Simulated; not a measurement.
**Collinear magnetic orders of 1 ML Co on Re(0001), hcp site, 2 substrate layers**

Aim: find out whether 1 ML Co on Re(0001), hcp site, 2 substrate layers carries moments, and which collinear order costs least.

Main program and level: unnamed code; PBEsol; plane-wave spin-polarised DFT, collinear, PAW, self-consistent single point; PAW set soft_1.

## (1) The starting structure

The cell holds 3 atoms: 2 Re and 1 Co. Cell: a = 2.761 Å, b = 2.761 Å, c = 18.322 Å, α = 90.0°, β = 90.0°, γ = 120.0°. pseudomorphic film on a typed substrate lattice, hard-sphere layer spacings, unrelaxed, 14 A of vacuum. Vacuum lies along c.

## (2) Start 1: ferro +

The first start has every moment pointing the same way.

input.yaml reads:

```yaml
crystal:
  lattice:
    - [2.7608, 0.0, 0.0]
    - [-1.3804, 2.390923, 0.0]
    - [0.0, 0.0, 18.321546]
  atoms:
    - { symbol: Re, position: [0.0, 0.0, 0.382064] }
    - { symbol: Re, position: [0.666667, 0.333333, 0.503729] }
    - { symbol: Co, position: [0.0, 0.0, 0.617936], spin: 2.0 }
magnetization:
  spin_polarized: true
kpoints:
  mp_grid: { grid: [14, 14, 1] }
hamiltonian:
  xc: pbesol
  pseudopotentials: { kind: paw, paw: { folder: soft_1 }, xc_functional: pbe }
scf:
  occupations: { method: fermi_dirac, width: 0.1 }
  lower_state_search: "off"
checkpoint:
  write: ground.run
  compress: false
  write_wavefunctions: false
  write_every: 100000
output:
  write_density: true
  write_potential: true
  elf: true
  volumetric_format: npy
```

The run is started by

```
> dft run input.yaml --threads 4 --pin off --max-ram 8192MiB --backend cpu --events-out ev --progress --plain --runs-dir out
```

Numbers of over 12 decimals in the logs are rounded to 6 here.

The program printed:

```text
Warning: the atoms were moved onto the symmetric positions of the space group found under crystal.symmetry.tolerance 1.0e-5 (fractional; no operation is sought that the atoms, as they stand in a round, miss by more than twice it, and no atom is moved by as much as it), and the run uses the moved positions. Before a round's move an operation carried an atom to 1.84e-6 Å from where it should land, the largest such dist [...]
Engine: dft, aarch64-unknown-linux-gnu
Pseudopotentials: kind: paw
Pseudopotential: Re, paw, valence charge 15, recommended cutoff 420 eV (normal), soft_1/Re.paw
Pseudopotential: Co, paw, valence charge 17, recommended cutoff 420 eV (normal), soft_1/Co.paw
Functional definition: PBEsol
  exchange = pbesol_x
  correlation = pbesol_c
Crystal: 3 atoms, lattice volume = 120.938 Å³
Basis set: ecut = 420 eV, 2359 PW (Γ)
Bands: 30, of which v1, the nominal top of the filled ones, is band 24 counted from 1 (23 counted from 0)
Symmetry: 6 space group operations
Space group: P3m1 (ITA 156), of the structure as read, at distance tolerance 4.9e-5 Å
Magnetic group: BNS 156.49 (UNI 1279), of the structure as read, at distance tolerance 4.9e-5 Å
k-points: 24 of 196 (time reversal used)
Non-local potential: Re, projectors of the file, l = 0: 3, l = 1: 2, l = 2: 2, l = 3: 1
Non-local potential: Co, projectors of the file, l = 0: 3, l = 1: 2, l = 2: 3, l = 3: 1
PAW form: soft (Blöchl's): semilocal exchange-correlation on the pseudo side does not see the compensation charge
PAW frozen core: Re, regenerated for the run's functional, and the local potential with it (the file was generated under x = pbe(κ = 0.804, μ = 0.219515), c = pbe(β = 0.066725))
PAW frozen core: Co, regenerated for the run's functional, and the local potential with it (the file was generated under x = pbe(κ = 0.804, μ = 0.219515), c = pbe(β = 0.066725))
PAW one-centre angular grid: Re, 590 points (default); XC on 64 Gauss nodes
PAW one-centre angular grid: Co, 590 points (default); XC on 64 Gauss nodes
Initial density: superposition of atomic densities (neutral atoms: chi_scale 0, normalization atom)
Starting moments: Σ|m| = 2 μB on 1 of 3 sites
Initial wavefunctions: pseudopotential atomic-orbital guess
Functional: x = pbesol(κ = 0.804, μ = 0.123457), c = pbesol(β = 0.046)
SCF iter   1: F=—  HF=-26568.533277 eV  |F-HF|=—  |Δ(HF+E_count)|=         —  Δρ=8.05e-2 (↑2.50e-2 ↓8.05e-2)  dr2=3.17e1  dr2_m=1.16e0  M=1.198 μB ∫|m|=1.284 μB  β_m=0.30  ethr=3.10e-3  ⟨swp⟩=8.0  Hψ=7058  notcnv=0
preconditioner: auto → LDOS  [metal: Δε(μ)=0.026 eV  Ē_g=5.534 eV  σ=0.100 eV  W_gap=0.07  n_scr=12 (ndim 8)  ℏωp=16.2 eV  f_vac=0.554  D(μ)=4.24/eV (n_scr^D=14)]
spin=Collinear: LDOS preconditioning applied to the charge; magnetization (m = ρ↑ − ρ↓) channel mixes plain (no charge-response kernel on spin).
SCF iter   2: F=—  HF=-26567.556152 eV  |F-HF|=—  |Δ(HF+E_count)|=   9.77e-1  Δρ=5.91e-2 (↑1.99e-2 ↓5.91e-2)  dr2=2.28e1  dr2_m=5.23e-1  M=1.184 μB ∫|m|=1.283 μB  β_m=0.30  ethr=3.10e-3  ⟨swp⟩=2.4  Hψ=2640  notcnv=0  defer=5
SCF iter   3: F=—  HF=-26567.049947 eV  |F-HF|=—  |Δ(HF+E_count)|=   5.06e-1  Δρ=3.49e-2 (↑1.46e-2 ↓3.49e-2)  dr2=1.18e1  dr2_m=1.40e-1  M=1.190 μB ∫|m|=1.320 μB  β_m=0.30  ethr=3.10e-3  ⟨swp⟩=2.8  Hψ=2443  notcnv=0  defer=5
SCF iter   4: F=—  HF=-26566.886106 eV  |F-HF|=—  |Δ(HF+E_count)|=   1.64e-1  Δρ=8.28e-3 (↑8.28e-3 ↓6.48e-3)  dr2=1.11e-1  dr2_m=3.58e-2  M=1.474 μB ∫|m|=1.619 μB  β_m=1.00  ethr=3.10e-3  ⟨swp⟩=2.2  Hψ=2079  notcnv=0  defer=1
SCF iter   5: F=—  HF=-26566.889952 eV  |F-HF|=—  |Δ(HF+E_count)|=   3.85e-3  Δρ=5.64e-3 (↑3.34e-3 ↓5.64e-3)  dr2=3.15e-2  dr2_m=1.38e-2  M=1.534 μB ∫|m|=1.732 μB  β_m=1.00  ethr=2.35e-4  ⟨swp⟩=2.0  Hψ=2277  notcnv=0  defer=1
SCF iter   6: F=—  HF=-26566.906139 eV  |F-HF|=—  |Δ(HF+E_count)|=   1.62e-2  Δρ=1.70e-3 (↑1.35e-3 ↓1.70e-3)  dr2=1.27e-3  dr2_m=1.75e-3  M=1.562 μB ∫|m|=1.776 μB  β_m=1.00  ethr=6.71e-5  ⟨swp⟩=2.0  Hψ=2340  notcnv=0  defer=1
SCF iter   7: F=—  HF=-26566.915567 eV  |F-HF|=—  |Δ(HF+E_count)|=   9.43e-3  Δρ=2.41e-3 (↑8.88e-4 ↓2.41e-3)  dr2=8.28e-3  dr2_m=2.50e-3  M=1.597 μB ∫|m|=1.819 μB  β_m=1.00  ethr=2.71e-6  ⟨swp⟩=3.2  Hψ=2968  notcnv=0  defer=1
SCF iter   8: F=—  HF=-26566.922530 eV  |F-HF|=—  |Δ(HF+E_count)|=   6.96e-3  Δρ=1.16e-3 (↑5.49e-4 ↓1.16e-3)  dr2=1.44e-3  dr2_m=6.74e-4  M=1.616 μB ∫|m|=1.842 μB  β_m=1.00  ethr=2.71e-6  ⟨swp⟩=1.9  Hψ=1757  notcnv=0  defer=1
SCF iter   9: F=—  HF=-26566.927716 eV  |F-HF|=—  |Δ(HF+E_count)|=   5.19e-3  Δρ=9.90e-4 (↑4.31e-4 ↓9.90e-4)  dr2=1.02e-3  dr2_m=5.30e-4  M=1.634 μB ∫|m|=1.862 μB  β_m=0.30  ethr=2.71e-6  ⟨swp⟩=2.0  Hψ=1680  notcnv=0  defer=1
Mixer restart at iter 9: flushing history
spin-set hold released at iteration 9 (site moments contracting): the magnetisation degrees of freedom join the quasi-Newton model from the next iteration; the mixer history was flushed
SCF iter  10: F=—  HF=-26566.931669 eV  |F-HF|=—  |Δ(HF+E_count)|=   3.95e-3  Δρ=1.68e-3 (↑6.98e-4 ↓1.68e-3)  dr2=3.76e-3  dr2_m=1.53e-3  M=1.650 μB ∫|m|=1.880 μB  β_m=0.65  ethr=2.16e-6  ⟨swp⟩=2.0  Hψ=1726  notcnv=0  defer=1
SCF iter  11: F=—  HF=-26566.935527 eV  |F-HF|=—  |Δ(HF+E_count)|=   3.86e-3  Δρ=2.54e-3 (↑9.58e-4 ↓2.54e-3)  dr2=1.10e-2  dr2_m=3.31e-3  M=1.677 μB ∫|m|=1.911 μB  β_m=0.36  ethr=2.16e-6  ⟨swp⟩=2.0  Hψ=2556  notcnv=0  defer=1
SCF iter  12: F=—  HF=-26566.935761 eV  |F-HF|=—  |Δ(HF+E_count)|=   2.34e-4  Δρ=1.02e-3 (↑2.04e-4 ↓1.02e-3)  dr2=4.05e-3  dr2_m=2.70e-4  M=1.695 μB ∫|m|=1.935 μB  β_m=0.91  ethr=2.16e-6  ⟨swp⟩=2.0  Hψ=1870  notcnv=0  defer=1
SCF iter  13: F=—  HF=-26566.937038 eV  |F-HF|=—  |Δ(HF+E_count)|=   1.28e-3  Δρ=4.95e-4 (↑1.82e-4 ↓4.95e-4)  dr2=4.15e-4  dr2_m=3.81e-5  M=1.720 μB ∫|m|=1.965 μB  β_m=0.88  ethr=2.16e-6  ⟨swp⟩=2.2  Hψ=2615  notcnv=0  defer=1
SCF iter  14: F=—  HF=-26566.937122 eV  |F-HF|=—  |Δ(HF+E_count)|=   8.41e-5  Δρ=6.66e-4 (↑3.90e-4 ↓6.66e-4)  dr2=1.02e-3  dr2_m=2.41e-5  M=1.724 μB ∫|m|=1.969 μB  β_m=0.63  ethr=8.84e-7  ⟨swp⟩=2.6  Hψ=2788  notcnv=0  defer=1  recentre
SCF iter  15: F=—  HF=-26566.937013 eV  |F-HF|=—  |Δ(HF+E_count)|=   1.09e-4  Δρ=2.51e-5 (↑2.30e-5 ↓2.51e-5)  dr2=2.59e-6  dr2_m=3.36e-7  M=1.721 μB ∫|m|=1.966 μB  β_m=0.63  ethr=8.84e-7  ⟨swp⟩=2.8  Hψ=2771  notcnv=0  defer=1
SCF iter  16: F=—  HF=-26566.937026 eV  |F-HF|=—  |Δ(HF+E_count)|=   1.29e-5  Δρ=2.96e-5 (↑1.25e-5 ↓2.96e-5)  dr2=2.16e-6  dr2_m=1.98e-7  M=1.721 μB ∫|m|=1.967 μB  β_m=0.75  ethr=5.51e-9  ⟨swp⟩=3.1  Hψ=2659  notcnv=0  defer=1
SCF iter  17: F=—  HF=-26566.937026 eV  |F-HF|=—  |Δ(HF+E_count)|=   2.84e-7  Δρ=1.68e-5 (↑5.39e-6 ↓1.68e-5)  dr2=1.03e-6  dr2_m=4.47e-8  M=1.721 μB ∫|m|=1.967 μB  β_m=0.76  ethr=4.59e-9  ⟨swp⟩=1.7  Hψ=1662  notcnv=0  defer=1
SCF iter  18: F=—  HF=-26566.937026 eV  |F-HF|=—  |Δ(HF+E_count)|=   3.05e-8  Δρ=1.16e-5 (↑3.13e-6 ↓1.16e-5)  dr2=4.31e-7  dr2_m=2.21e-8  M=1.721 μB ∫|m|=1.967 μB  β_m=0.65  ethr=2.19e-9  ⟨swp⟩=1.2  Hψ=1475  notcnv=0  defer=1
SCF iter  19: F=-26566.937026 eV  HF=-26566.937026 eV  |F-HF|=1.28e-8  |Δ(HF+E_count)|=   3.33e-9  Δρ=1.31e-6 (↑6.05e-7 ↓1.31e-6)  dr2=1.39e-8  dr2_m=6.96e-10  M=1.721 μB ∫|m|=1.967 μB  ethr=2.13e-10  ⟨swp⟩=3.6  Hψ=4674  notcnv=0
SCF 1 converged in 19 iterations: F = -26566.937026 eV  dr2 = 1.39e-8
  greatest PAW one-centre occupation: 1.002 electrons in one spin orbital (limit 2), on the Co atom at site 2 (counted from 0), in its partial waves of l = 1
WARN: The output density's exchange-correlation potential varies sharply where the density is thin. Do not read a vacuum level from v_tot or v_xc, or from such a field of the output density. On a cell that repeats whose density bears no net charge and no dipole along the vacuum's axis use v_es (v_loc + v_h of the components); under efield.dipole_correction with no amplitude use v_es + v_field, which holds any externa [...]
SCF converged after 19 iterations
Magnetization: 1.7214 μB (24.3607 up, 22.6393 down)
Absolute magnetization: 1.9689 μB (∫|ρ↑−ρ↓|, with the PAW one-centre terms)
Spin contamination: 0.1703 ħ² per cell (⟨S²⟩ above its minimum at these occupations)
Per-site moments (μB) at R_I (Å): [(0.107889, 1.130394), (0.029535, 1.085041), (1.622509, 1.085041)]
Free energy (F): -26566.937026 eV
Harris-Foulkes:  -26566.937026 eV  (|F-HF|=1.28e-8)
Internal energy: -26566.796788 eV  (E = F + TS)
E sigma→0 (E₀):  -26566.866907 eV
Entropy (-TS):   -0.140238 eV (-46.746 meV/atom)
Fermi energy:    4.360483 eV
--- Per-component energies (eV) ---
  E_band       = -1209.419590
  E_kinetic    = 1327.709794
  E_local      = -44487.106901  (includes V_loc(G=0)·N_el)
  E_nonlocal   = 604.802799
  E_hartree    = 21449.568959
  E_xc         = -793.740055
  E_vxc        = -690.004394  (∫ρ·V_xc dr)
  E_paw        = -18692.685320  (= ΣΔE_a)
  E_vpaw       = -863.962287  (= ΣTr[D̂ρ^β])
  E_aug_tail   = 0.000086  (compensation charges beyond the density's cutoff)
  E_ewald      = 14023.998776
  E_core_change = 0.655073  (= ΣΔE_core)
  E_smearing   = -0.140238  (= −TS)
  E_closure    = 0.000000  (closes the sum)
  Σ components = -26566.937026   (vs F -26566.937026, Δ=0.00e0)
--- Band table (eV; the first three rows and the last of 48) ---
  k-point 0 ↑: bands = [... 20 lower, 2.4605, 3.2446, 3.2446, 3.3954, 3.3954, 3.6837, 5.0022, 5.7859, ... 2 higher]
  k-point 1 ↑: bands = [... 20 lower, 2.5401, 3.0207, 3.2815, 3.3675, 3.4970, 3.7283, 4.8275, 5.7095, ... 2 higher]
  k-point 2 ↑: bands = [... 20 lower, 2.6757, 2.7308, 3.0519, 3.6081, 3.6657, 3.9296, 4.7408, 5.5751, ... 2 higher]
  k-point 23 ↓: bands = [... 20 lower, 3.5113, 3.6443, 4.3951, 5.2282, 5.7796, 6.5019, 6.8752, 9.5943, ... 2 higher]
```

Wall time 11 s (4 threads of Arm Neoverse V1, shared host); peak memory 0.5 GiB.

Site moment by atom:

```tsv
atom	site moment (μB)
Re1	0.11
Re2	0.03
Co3	1.62
```

The run ends ferromagnetic, with moments up to 1.62 μB.

Spin density in the ca plane at fractional y = 0.000, with atoms of Re and Co within 0.2 Å of it.

Ten even steps from '0' (0.0 e/Å³) to '9' (4.4 e/Å³), each cell a mean:
```
00000000000000000000000000251000000000000000
00000000000000000000000000010000000000000000
00000000000000000000000000000000000000000000
00000000000000000000000000000000000000000000
00000000000000000000000000000000000000000000
00000000000000000000000000000000000000000000
00000000000000000000000000131000000000000000
00000000000000000000000000493000000000000000
```
Columns run along c (18.3 Å), rows up along a (2.8 Å). Atoms in or near the plane, at fractional coordinates: Re at (0.38, 0.00), Co at (0.62, 0.00).

Valence density in the ca plane at fractional y = 0.000, with atoms of Re and Co within 0.2 Å of it. It is the smooth field of the valence electrons, not physical close to the nuclei.

Ten steps, logarithmic in the rise over the least value, from '0' (0 e/Å³) to '9' (39 e/Å³), each cell a mean:
```
00000000000000146642111112786200000000000000
00000000000000134431111111453100000000000000
00000000000000012211122211111000000000000000
00000000000000011111123211110000000000000000
00000000000000011111123211110000000000000000
00000000000000023321112111232000000000000000
00000000000000145542111112575100000000000000
00000000000000146652111113897200000000000000
```
Columns run along c (18.3 Å), rows up along a (2.8 Å). Atoms in or near the plane, at fractional coordinates: Re at (0.38, 0.00), Co at (0.62, 0.00).

ELF in the ca plane at fractional y = 0.000, with atoms of Re and Co within 0.2 Å of it. It is the smooth field of the valence electrons, not physical close to the nuclei.

Ten even steps from '0' (0.00) to '9' (0.73), each cell a mean:
```
00000000000001389874544543585200000000000000
00000000000012258854533443343111000000000000
00000000000123344434334333222221000000000000
00000000000134555444346424334432100000000000
00000000000124444344345334323321000000000000
00000000000112246644433343232211000000000000
00000000000011279974544443464210000000000000
00000000000001397784555543696200000000000000
```
Columns run along c (18.3 Å), rows up along a (2.8 Å). Atoms in or near the plane, at fractional coordinates: Re at (0.38, 0.00), Co at (0.62, 0.00).

## (3) Run 2 (antiferro q=(0,1/2,0) +−)

Wavevectors q are in fractions of the reciprocal vectors of the first cell as typed.

Opposed moments come next; the k mesh has the same density, so that energies compare.

This order needs a doubled cell of 6 atoms.

input.yaml, the sections that differ from step 2:

```yaml
crystal:
  lattice:
    - [2.7608, 0.0, 0.0]
    - [-2.7608, 4.781846, 0.0]
    - [0.0, 0.0, 18.321546]
  atoms:
    - { symbol: Re, position: [0.0, 0.0, 0.382064] }
    - { symbol: Re, position: [0.0, 0.5, 0.382064] }
    - { symbol: Re, position: [0.666667, 0.1666665, 0.503729] }
    - { symbol: Re, position: [0.666667, 0.6666665, 0.503729] }
    - { symbol: Co, position: [0.0, 0.0, 0.617936], spin: 2.0 }
    - { symbol: Co, position: [0.0, 0.5, 0.617936], spin: -2.0 }
kpoints:
  mp_grid: { grid: [14, 7, 1] }
# magnetization, hamiltonian, scf, checkpoint: as in step 2
# output: removed
```

The program printed:

```text
[...]
Crystal: 6 atoms, lattice volume = 241.876 Å³
Basis set: ecut = 420 eV, 4719 PW (Γ)
Bands: 59, of which v1, the nominal top of the filled ones, is band 47 counted from 1 (46 counted from 0)
Symmetry: 2 space group operations
[...]
k-points: 32 of 98 (time reversal used)
[...]
Starting moments: Σ|m| = 4 μB on 2 of 6 sites
Starting magnetic order: antiferromagnet; a translation exchanges its spin sublattices: spin-degenerate at every k-point
[...]
SCF iter   1: F=—  HF=-53136.995167 eV  |F-HF|=—  |Δ(HF+E_count)|=         —  Δρ=6.47e-2 (↑6.47e-2 ↓6.47e-2)  dr2=7.01e1  dr2_m=3.01e0  M=0.000 μB ∫|m|=2.157 μB  β_m=0.30  ethr=3.10e-3  ⟨swp⟩=8.6  Hψ=8506  notcnv=0  defer=9
[...]
SCF iter  20: F=-53133.789880 eV  HF=-53133.789880 eV  |F-HF|=7.86e-9  |Δ(HF+E_count)|=   3.17e-7  Δρ=1.14e-6 (↑1.14e-6 ↓1.14e-6)  dr2=1.15e-8  dr2_m=1.09e-9  M=0.000 μB ∫|m|=3.272 μB  ethr=1.06e-10  ⟨swp⟩=1.0  Hψ=4688  notcnv=0
SCF 1 converged in 20 iterations: F = -53133.789880 eV  dr2 = 1.15e-8
[...]
SCF converged after 20 iterations
Magnetization: 0.0000 μB (47.0000 up, 47.0000 down)
Absolute magnetization: 3.2829 μB (∫|ρ↑−ρ↓|, with the PAW one-centre terms)
[...]
Per-site moments (μB) at R_I (Å): [(0.00269755, 1.130394), (-0.00269755, 1.130394), (-0.000475075, 1.085041), (0.000475075, 1.085041), (1.435961, 1.085041), (-1.435961, 1.085041)]
Free energy (F): -53133.789880 eV
[...]
Internal energy: -53133.497012 eV  (E = F + TS)
E sigma→0 (E₀):  -53133.643446 eV
Entropy (-TS):   -0.292868 eV (-48.811 meV/atom)
Fermi energy:    4.368629 eV
[...]
```

Wall time 21 s (4 threads); peak memory 0.9 GiB; 80 s of CPU time.

Site moment by atom:

```tsv
atom	site moment (μB)
Re1	0.00
Re2	0.00
Re3	0.00
Re4	0.00
Co5	1.44
Co6	-1.44
```

The run ends antiferromagnetic, with moments up to 1.44 μB, 14.0 meV an atom above the first run in free energy.

## (4) The states side by side

Lowest of the starts tried; no proof of the ground state. Ranking, by row:

```tsv
typed order	final state	order kept	energy over the lowest (meV an atom)	energy (meV a magnetic atom)	largest moment (μB)	net moment (μB a cell)	atoms
ferro +	ferromagnetic	yes	0	0	1.623	1.721	3
antiferro q=(0,1/2,0) +-	antiferromagnetic	yes	14.03	42.09	1.436	0	6
```

## (5) Results

```
lowest state found                : ferromagnetic (typed ferro +)
largest site moment in that state : 1.62 μB
net moment a cell in that state   : 1.72 μB
next state                        : antiferromagnetic, 42.1 meV a magnetic atom higher
```

What this shows: Of the runs that finished, the ferromagnetic state from the start «ferro +» lies lowest, with moments up to 1.62 μB, 42 meV a magnetic atom below the next, an antiferromagnetic state. The moment on Co3 and its copies runs from 1.44 to 1.62 μB over the orders, a modest change.

What this leaves open: Only free energies at a smearing of 0.1 eV are compared; with states at the Fermi level the differences shift at zero width. Only the starts of this study were tried, which is no proof of the ground state: further patterns and wavevectors are not in the ranking. The program's own search for lower states was off in the run that this rests on.

[Logs and program files are shortened in this print: banners, set-up blocks, solver, clock and traceback lines can be left out without a mark of their own.]

[Logs are printed without paths, hosts, clocks, repeated set-up lines and the standing remarks that a program may print on its own settings, such as how far it seeks lower states.]

[Hosts, paths, dates, database ids (printed as entryN), source tags and the programs' standing remarks are cut or masked in the printed files.]

[Where a cell is said to come from a database of computed structures, the database is the Materials Project.]
